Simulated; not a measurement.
# LiI (001) on TiC(001): work function and capacitance, part 5 of 5

Wanted: Δφ, ε and EOT of LiI (001) on TiC(001).

Plane-wave DFT, PBEsol-D3(BJ), built-in PAW (the session's first sound run).

So far, work function, upper face (eV): step 2 (the bare metal) 4.47; step 3 (18 atoms, units 1) 4.02; step 6 (20 atoms, units 2) 3.86; step 9 (22 atoms, units 3) 3.91; step 13 (26 atoms, units 5) 3.90.

### Step 15. Single point, 26 atoms, units 5, field -0.1 V/Å

File input.yaml:

```yaml
crystal:
  lattice:
    - [4.24971175, 0.0, 0.0]
    - [0.0, 4.24971175, 0.0]
    - [0.0, 0.0, 39.752482049]
  atoms:
    - { symbol: Ti, position: [0.0, 0.5, 0.2264009575] }
    - { symbol: Ti, position: [0.5, 0.0, 0.2264009575] }
    - { symbol: C, position: [0.0, 0.0, 0.2264009575] }
    - { symbol: C, position: [0.5, 0.5, 0.2264009575] }
    - { symbol: Ti, position: [0.0, 0.0, 0.2816845667] }
    - { symbol: Ti, position: [0.5, 0.5, 0.2816845667] }
    - { symbol: C, position: [0.0, 0.5, 0.2816845667] }
    - { symbol: C, position: [0.5, 0.0, 0.2816845667] }
    - { symbol: Ti, position: [0.0, 0.5, 0.3348118734] }
    - { symbol: Ti, position: [0.5, 0.0, 0.3348118734] }
    - { symbol: C, position: [0.0, 0.0, 0.3352573182] }
    - { symbol: C, position: [0.5, 0.5, 0.3351733003] }
    - { symbol: Ti, position: [0.0, 0.0, 0.3882804042] }
    - { symbol: Ti, position: [0.5, 0.5, 0.3863466298] }
    - { symbol: C, position: [0.0, 0.5, 0.3900602913] }
    - { symbol: C, position: [0.5, 0.0, 0.3900602913] }
    - { symbol: Li, position: [0.5, 0.5, 0.4698712778] }
    - { symbol: I, position: [0.0, 0.0, 0.4669898226] }
    - { symbol: Li, position: [0.0, 0.0, 0.538352248] }
    - { symbol: I, position: [0.5, 0.5, 0.5391404007] }
    - { symbol: Li, position: [0.5, 0.5, 0.6096889011] }
    - { symbol: I, position: [0.0, 0.0, 0.610279971] }
    - { symbol: Li, position: [0.0, 0.0, 0.6833934933] }
    - { symbol: I, position: [0.5, 0.5, 0.6806366282] }
    - { symbol: Li, position: [0.5, 0.5, 0.7494079107] }
    - { symbol: I, position: [0.0, 0.0, 0.7553600865] }
kpoints:
  mp_grid: { grid: [8, 8, 1] }
hamiltonian:
  xc: pbesol
  dispersion: d3bj
scf:
  occupations: { method: fermi_dirac, width: 0.1 }
  convergence: { dr2_threshold: 1.0e-10 }
efield:
  axis: 3
  dipole_correction: true
  ramp_position: 0.97
  ramp_width: 0.06
  amplitude: -0.1
output:
  write_potential: true
  write_density: true
  volumetric_format: npy
```

Run with:

```bash
$ dft run input.yaml --threads 4 --pin off --max-ram 12288MiB --backend cpu --events-out ev --progress --plain --runs-dir out
```

Numbers of over 12 decimals in the logs are rounded to 6 here.

Output:

```text
[...]
Crystal: 26 atoms, lattice volume = 717.932 Å³
Basis set: ecut = 420 eV, 13981 PW (Γ)
Bands: 140, of which v1, the nominal top of the filled ones, is band 114 counted from 1 (113 counted from 0)
Symmetry: 8 space group operations
[...]
k-points: 15 of 64
[...]
k-point 0: bands = [... 110 lower, 4.0106, 4.0969, 4.0969, 4.1327, 4.1493, 4.6165, 4.6180, 4.6180, ... 22 higher]
  k-point 1: bands = [... 110 lower, 3.7449, 3.9534, 4.1275, 4.1631, 4.4569, 4.5421, 4.6706, 4.7493, ... 22 higher]
  k-point 2: bands = [... 110 lower, 3.1520, 3.2982, 3.5393, 3.7140, 3.8486, 4.8850, 5.3566, 5.3855, ... 22 higher]
  k-point 14: bands = [... 110 lower, 1.8194, 1.8647, 1.8729, 1.8729, 5.3277, 6.3333, 6.4577, 6.4577, ... 22 higher]
[key lines of the parts left out:]
SCF converged after 23 iterations
Free energy (F): -59970.801902 eV
Fermi energy:    4.136044 eV
Dipole field:    D = -0.047169 V/Å  (p = -0.187145 e·Å, saw-weighted, corrected)
```

It took 3 min on 4 threads of Arm Neoverse V1, shared host; peak memory 3 GiB.

The dipole is -0.187 e·Å.

### Step 16. Work function against thickness

This step: plane-wave DFT, PBEsol-D3(BJ), built-in PAW; work function against the film's thickness.

The runs are now put side by side.

The work function, upper face by units of the film:

```csv
units of the film,"work function, upper face (eV)"
0.00,4.47
1.00,4.02
2.00,3.86
3.00,3.91
5.00,3.90
```

Dipole along the normal against units of the film:

| units of the film | dipole along the normal (e·Å) |
| --- | --- |
| 0.00 | -0.0413 |
| 1.00 | 0.00581 |
| 2.00 | 0.0218 |
| 3.00 | 0.0164 |
| 5.00 | 0.0177 |

### Step 17. The same run with other settings

This step: plane-wave DFT, PBEsol-D3(BJ), built-in PAW.

System of this step: 1 unit of LiI (001) on TiC(001). The cell holds 18 atoms: 8 Ti, 8 C, 1 Li and 1 I. Cell: a = 4.250 Å, b = 4.250 Å, c = 27.732 Å, α = 90.0°, β = 90.0°, γ = 90.0°. Regions: metal, 16 atoms (8 Ti and 8 C); film, 2 atoms (1 Li and 1 I). Vacuum lies along c.

A run with a changed input: it repeats the earlier run at 0.1 V/Å, 1 unit with basis.ecutwfc to 550 eV and scf.occupations.width from 0.1 to 0.3.

File input.yaml:

```yaml
crystal:
  lattice:
    - [4.24971175, 0.0, 0.0]
    - [0.0, 4.24971175, 0.0]
    - [0.0, 0.0, 27.732482049]
  atoms:
    - { symbol: Ti, position: [0.0, 0.5, 0.3245291923] }
    - { symbol: Ti, position: [0.5, 0.0, 0.3245291923] }
    - { symbol: C, position: [0.0, 0.0, 0.3245291923] }
    - { symbol: C, position: [0.5, 0.5, 0.3245291923] }
    - { symbol: Ti, position: [0.0, 0.0, 0.4037741975] }
    - { symbol: Ti, position: [0.5, 0.5, 0.4037741975] }
    - { symbol: C, position: [0.0, 0.5, 0.4037741975] }
    - { symbol: C, position: [0.5, 0.0, 0.4037741975] }
    - { symbol: Ti, position: [0.0, 0.5, 0.4799302824] }
    - { symbol: Ti, position: [0.5, 0.0, 0.4799302824] }
    - { symbol: C, position: [0.0, 0.0, 0.4806645084] }
    - { symbol: C, position: [0.5, 0.5, 0.4803851142] }
    - { symbol: Ti, position: [0.0, 0.0, 0.5571774609] }
    - { symbol: Ti, position: [0.5, 0.5, 0.5534714487] }
    - { symbol: C, position: [0.0, 0.5, 0.559263401] }
    - { symbol: C, position: [0.5, 0.0, 0.559263401] }
    - { symbol: Li, position: [0.5, 0.5, 0.6673357956] }
    - { symbol: I, position: [0.0, 0.0, 0.6715348245] }
kpoints:
  mp_grid: { grid: [8, 8, 1] }
hamiltonian:
  xc: pbesol
  dispersion: d3bj
scf:
  occupations: { method: fermi_dirac, width: 0.3 }
  convergence: { dr2_threshold: 1.0e-10 }
efield:
  axis: 3
  dipole_correction: true
  ramp_position: 0.9633
  ramp_width: 0.062
  amplitude: 0.1
output:
  write_potential: true
  write_density: true
  volumetric_format: npy
basis:
  ecutwfc: "550 eV"
```

Output:

```text
band count auto-derived: 103 (N_el = 148.0; filled up to band 74; 92 by the electrons, moments and atoms)
[...]
Crystal: 18 atoms, lattice volume = 500.850 Å³
Basis set: ecut = 550 eV, 14663 PW (Γ)
Bands: 103, of which v1, the nominal top of the filled ones, is band 74 counted from 1 (73 counted from 0)
Symmetry: 8 space group operations
[...]
k-points: 15 of 64
[...]
SCF iter   1: F=—  HF=-29445.028042 eV  |F-HF|=—  |Δ(HF+E_count)|=         —  Δρ=1.13e-1  dr2=3.52e2  ethr=3.10e-3  p=0.127 e·Å  D=4.59e-2 V/Å  ΔV_dip=-1.27 eV  dr2_dipole=8.47e1  V_vac-E_F(+/−)=9.56/8.29 eV  ⟨swp⟩=7.3  Hψ=7040  notcnv=0
[...]
SCF iter  18: F=-29418.283300 eV  HF=-29418.283300 eV  |F-HF|=1.38e-10  |Δ(HF+E_count)|=   2.07e-8  Δρ=5.03e-8  dr2=2.58e-11  ethr=1.00e-12  p=0.128 e·Å  D=4.62e-2 V/Å  ΔV_dip=-1.28 eV  dr2_dipole=4.27e-12  V_vac-E_F(+/−)=4.66/3.40 eV  ⟨swp⟩=16.3  Hψ=8417  notcnv=0
SCF 1 converged in 18 iterations: F = -29418.283300 eV  dr2 = 2.58e-11
[...]
SCF converged after 18 iterations
Free energy (F): -29418.283300 eV
[...]
Internal energy: -29417.083466 eV  (E = F + TS)
E sigma→0 (E₀):  -29417.683383 eV
Entropy (-TS):   -1.199834 eV (-66.657 meV/atom)
Fermi energy:    3.049723 eV
Dipole field:    D = 0.046245 V/Å  (p = 0.128000 e·Å, saw-weighted, corrected)
Work function:   not extracted (applied field tilts the vacuum); planar V_es + V_field profile in the machine report
[...]
--- Band table (eV; the first three rows and the last of 15) ---
  k-point 0: bands = [... 70 lower, 2.9270, 3.0246, 3.0246, 3.0356, 3.0685, 3.5420, 3.5420, 3.5506, ... 25 higher]
  k-point 1: bands = [... 70 lower, 2.6503, 2.8657, 3.0563, 3.0706, 3.3723, 3.4749, 3.5911, 3.6836, ... 25 higher]
  k-point 2: bands = [... 70 lower, 2.0660, 2.2214, 2.4645, 2.6217, 2.7796, 3.8242, 4.2956, 4.3216, ... 25 higher]
  k-point 14: bands = [... 70 lower, 0.7267, 0.7961, 0.8033, 0.8033, 4.2618, 5.3455, 5.3455, 5.4784, ... 25 higher]
```

Wall time 96 s (4 threads); peak memory 2.5 GiB; 6.3 min of CPU time.

```
                     quantity  this run  earlier run  difference
dipole along the normal (e·Å)    0.1280       0.1241      0.0039
```

It moves by +0.00387 e·Å.

The change shows in the results, which are not taken further.

### Step 18. Varying the input

This step: plane-wave DFT, PBEsol-D3(BJ), built-in PAW, but for the change named below.

Another changed input: it repeats the earlier run at 0.1 V/Å, 1 unit with scf.n_extra_bands to 8 and magnetization to spin_polarized: true.

File input.yaml:

```yaml
crystal:
  lattice:
    - [4.24971175, 0.0, 0.0]
    - [0.0, 4.24971175, 0.0]
    - [0.0, 0.0, 27.732482049]
  atoms:
    - { symbol: Ti, position: [0.0, 0.5, 0.3245291923], spin: 0.2 }
    - { symbol: Ti, position: [0.5, 0.0, 0.3245291923], spin: 0.2 }
    - { symbol: C, position: [0.0, 0.0, 0.3245291923], spin: 0.2 }
    - { symbol: C, position: [0.5, 0.5, 0.3245291923], spin: 0.2 }
    - { symbol: Ti, position: [0.0, 0.0, 0.4037741975], spin: 0.2 }
    - { symbol: Ti, position: [0.5, 0.5, 0.4037741975], spin: 0.2 }
    - { symbol: C, position: [0.0, 0.5, 0.4037741975], spin: 0.2 }
    - { symbol: C, position: [0.5, 0.0, 0.4037741975], spin: 0.2 }
    - { symbol: Ti, position: [0.0, 0.5, 0.4799302824], spin: 0.2 }
    - { symbol: Ti, position: [0.5, 0.0, 0.4799302824], spin: 0.2 }
    - { symbol: C, position: [0.0, 0.0, 0.4806645084], spin: 0.2 }
    - { symbol: C, position: [0.5, 0.5, 0.4803851142], spin: 0.2 }
    - { symbol: Ti, position: [0.0, 0.0, 0.5571774609], spin: 0.2 }
    - { symbol: Ti, position: [0.5, 0.5, 0.5534714487], spin: 0.2 }
    - { symbol: C, position: [0.0, 0.5, 0.559263401], spin: 0.2 }
    - { symbol: C, position: [0.5, 0.0, 0.559263401], spin: 0.2 }
    - { symbol: Li, position: [0.5, 0.5, 0.6673357956], spin: 0.2 }
    - { symbol: I, position: [0.0, 0.0, 0.6715348245], spin: 0.2 }
kpoints:
  mp_grid: { grid: [8, 8, 1] }
hamiltonian:
  xc: pbesol
  dispersion: d3bj
scf:
  occupations: { method: fermi_dirac, width: 0.1 }
  convergence: { dr2_threshold: 1.0e-10 }
  n_extra_bands: 8
efield:
  axis: 3
  dipole_correction: true
  ramp_position: 0.9633
  ramp_width: 0.062
  amplitude: 0.1
output:
  write_potential: true
  write_density: true
  volumetric_format: npy
magnetization:
  spin_polarized: true
```

Output:

```text
Warning: the band count 82 (scf.n_extra_bands) hosts the net moment |M| = 3.6000 μB (N_el = 148) but caps the reachable moment at 2·n_bands − N_el = 16.0000 μB, below the 94 bands that the automatic rule leaves for it — a moment growing past the seed, or the majority channel's smearing tail, pins there with fewer empty majority states than that count leaves; raise or omit scf.n_extra_bands unless the cap is intended
[...]
Crystal: 18 atoms, lattice volume = 500.850 Å³
Basis set: ecut = 420 eV, 9725 PW (Γ)
Bands: 82, of which v1, the nominal top of the filled ones, is band 74 counted from 1 (73 counted from 0)
Symmetry: 8 space group operations
k-points: 15 of 64
[...]
Starting moments: Σ|m| = 3.6 μB on 18 of 18 sites
[...]
SCF iter   1: F=—  HF=-29370.023870 eV  |F-HF|=—  |Δ(HF+E_count)|=         —  Δρ=4.12e-2 (↑4.12e-2 ↓4.03e-2)  dr2=8.11e1  dr2_m=2.76e-1  M=0.120 μB ∫|m|=0.183 μB  β_m=0.31  ethr=3.10e-3  p=0.127 e·Å  D=4.60e-2 V/Å  ΔV_dip=-1.28 eV  dr2_dipole=1.48e0  V_vac-E_F(+/−)=8.42/7.16 eV  ⟨swp⟩=6.6  Hψ=11522  notcnv=0
[...]
spin=Collinear: LDOS preconditioning applied to the charge; magnetization (m = ρ↑ − ρ↓) channel mixes plain (no charge-response kernel on spin).
SCF iter   2: F=—  HF=-29400.309130 eV  |F-HF|=—  |Δ(HF+E_count)|=    3.03e1  Δρ=1.52e-2 (↑1.47e-2 ↓1.52e-2)  dr2=1.27e1  dr2_m=1.36e-1  M=0.092 μB ∫|m|=0.144 μB  β_m=0.37  ethr=3.10e-3  p=0.010 e·Å  D=3.55e-3 V/Å  ΔV_dip=-0.10 eV  dr2_dipole=1.48e0  V_vac-E_F(+/−)=7.49/5.06 eV  ⟨swp⟩=4.5  Hψ=6529  notcnv=0
density mixer auto → msr1: a metal under ldos (density of states about μ 0.78 of a free-electron gas's, 106 screened modes)
SCF iter   3: F=—  HF=-29414.755053 eV  |F-HF|=—  |Δ(HF+E_count)|=    1.44e1  Δρ=9.10e-3 (↑8.58e-3 ↓9.10e-3)  dr2=2.33e0  dr2_m=3.89e-2  M=0.042 μB ∫|m|=0.104 μB  β_m=0.46  ethr=3.10e-3  p=-0.014 e·Å  D=-5.14e-3 V/Å  ΔV_dip=0.14 eV  dr2_dipole=6.41e-1  V_vac-E_F(+/−)=6.18/3.50 eV  ⟨swp⟩=4.7  Hψ=4932  notcnv=0
[...]
SCF iter  17: F=-29417.797239 eV  HF=-29417.797239 eV  |F-HF|=5.46e-11  |Δ(HF+E_count)|=  5.46e-11  Δρ=3.19e-8 (↑1.83e-8 ↓3.19e-8)  dr2=1.02e-11  dr2_m=1.48e-12  M=0.000 μB ∫|m|=0.000 μB  ethr=1.00e-12  p=0.124 e·Å  D=4.48e-2 V/Å  ΔV_dip=-1.24 eV  dr2_dipole=1.12e-15  V_vac-E_F(+/−)=4.68/3.39 eV  ⟨swp⟩=10.4  Hψ=9588  notcnv=0
SCF 1 converged in 17 iterations: F = -29417.797239 eV  dr2 = 1.02e-11
[...]
WARN: the starting moments were not kept: the SCF closed with an absolute magnetisation of 4.3e-6 μB, where they sum to 3.6 μB in size (18 sites). That is at most 0.1 of that sum. Measured as dr2_m measures the in/out step, that magnetisation stands 6.3e-13 eV from none, at or under the dr2_threshold of 1.0e-10 eV: it is no larger than a step whose dr2_m would equal this threshold. The system may hold no moment; this [...]
[...]
SCF converged after 17 iterations
Magnetization: 0.0000 μB (74.0000 up, 74.0000 down)
Absolute magnetization: 0.0000 μB (∫|ρ↑−ρ↓|, with the PAW one-centre terms)
[...]
Per-site moments (μB) at R_I (Å): [(-1.7329397560887545e-7, 0.876503), (-1.7329397568125844e-7, 0.876503), (2.538859371906852e-7, 0.876503), (2.338151040682882e-7, 0.876503), (1.6832392165966044e-7, 0.876503), (1.5561231741711334e-7, 0.876402), (-2.2410451875384112e-7, 0.871199), (-2.241045186752099e-7, 0.871199), (1.8333989564445778e-7, 0.871199), (1.8333989559008065e-7, 0.871199), (-3.0441702292702935e-7, 0.875281), (-2.3225544219893336e-7, 0.836082), (-3.7408402577891685e-8, 0.875281), (-1.3363534171889302e-7, 0.836082), (1.5730969587610296e-7, 0.876828), (1.5730969581514584e-7, 0.876828), (-4.976870712563635e-8, 1.240493), (8.223671754814082e-8, 1.240493)]
Free energy (F): -29417.797239 eV
[...]
Internal energy: -29417.702833 eV  (E = F + TS)
E sigma→0 (E₀):  -29417.750036 eV
Entropy (-TS):   -0.094406 eV (-5.245 meV/atom)
Fermi energy:    3.043353 eV
Dipole field:    D = 0.044847 V/Å  (p = 0.124129 e·Å, saw-weighted, corrected)
Work function:   not extracted (applied field tilts the vacuum); planar V_es + V_field profile in the machine report
[...]
--- Band table (eV; the first three rows and the last of 30) ---
  k-point 0 ↑: bands = [... 70 lower, 2.9178, 3.0070, 3.0070, 3.0354, 3.0641, 3.5241, 3.5268, 3.5268, ... 4 higher]
  k-point 1 ↑: bands = [... 70 lower, 2.6439, 2.8603, 3.0437, 3.0696, 3.3699, 3.4500, 3.5803, 3.6577, ... 4 higher]
  k-point 2 ↑: bands = [... 70 lower, 2.0632, 2.2176, 2.4567, 2.6127, 2.7694, 3.7972, 4.2664, 4.2928, ... 4 higher]
  k-point 14 ↓: bands = [... 70 lower, 0.7304, 0.7903, 0.7953, 0.7953, 4.2498, 5.3299, 5.3299, 5.4555, ... 4 higher]
```

The job ended after 95 s (4 threads; peak memory 2.1 GiB).

This step gave:

```yaml
energy_at_zero_smearing: -29417.7500 eV
dipole_along_the_normal: 0.1241 e·Å
```

| quantity | this run | earlier run | difference |
| --- | --- | --- | --- |
| dipole along the normal (e·Å) | 0.1241 | 0.1241 | 2.5e-6 |

The dipole moves by under 0.5 % or 5e-5 e·Å. The run took 17 SCF cycles against 19.

### Step 19. Summary of results

* work function of the strained metal: 4.47 eV
* work function with 1 unit: 4.02 eV
* work function with 2 units: 3.86 eV
* work function with 3 units: 3.91 eV
* work function with 5 units: 3.90 eV
* vacuum-equivalent thickness, 3 units, atoms held: 0.672 Å

**Reading.** The thickest film changes the work function by -0.57 eV, to 3.90 eV; no ε of the film was obtained. The change is set by the first layers and then levels off. A fall is what compression of the metal's electron tail, or electrons passing from film to metal, would give. In some field runs the program warns of electrons in the vacuum, so the response of those films is left out. Film thickness counts from the metal's top layer to the film's top atom, and the fit includes the thinnest film, which has no interior. The metal is strained by -1.9 % against its tabulated lattice to fit the film, and one registry was run.

[Logs are printed without paths, hosts, clocks, repeated set-up lines and the standing remarks that a program may print on its own settings, such as how far it seeks lower states.]

[Hosts, paths, dates, database ids (printed as entryN), source tags and the programs' standing remarks are cut or masked in the printed files.]

[Maps of the electrostatic potential energy from the program leave out the sawtooth potential of an applied field or a dipole correction, so their vacuum need not be flat; planar profiles and work functions include it.]
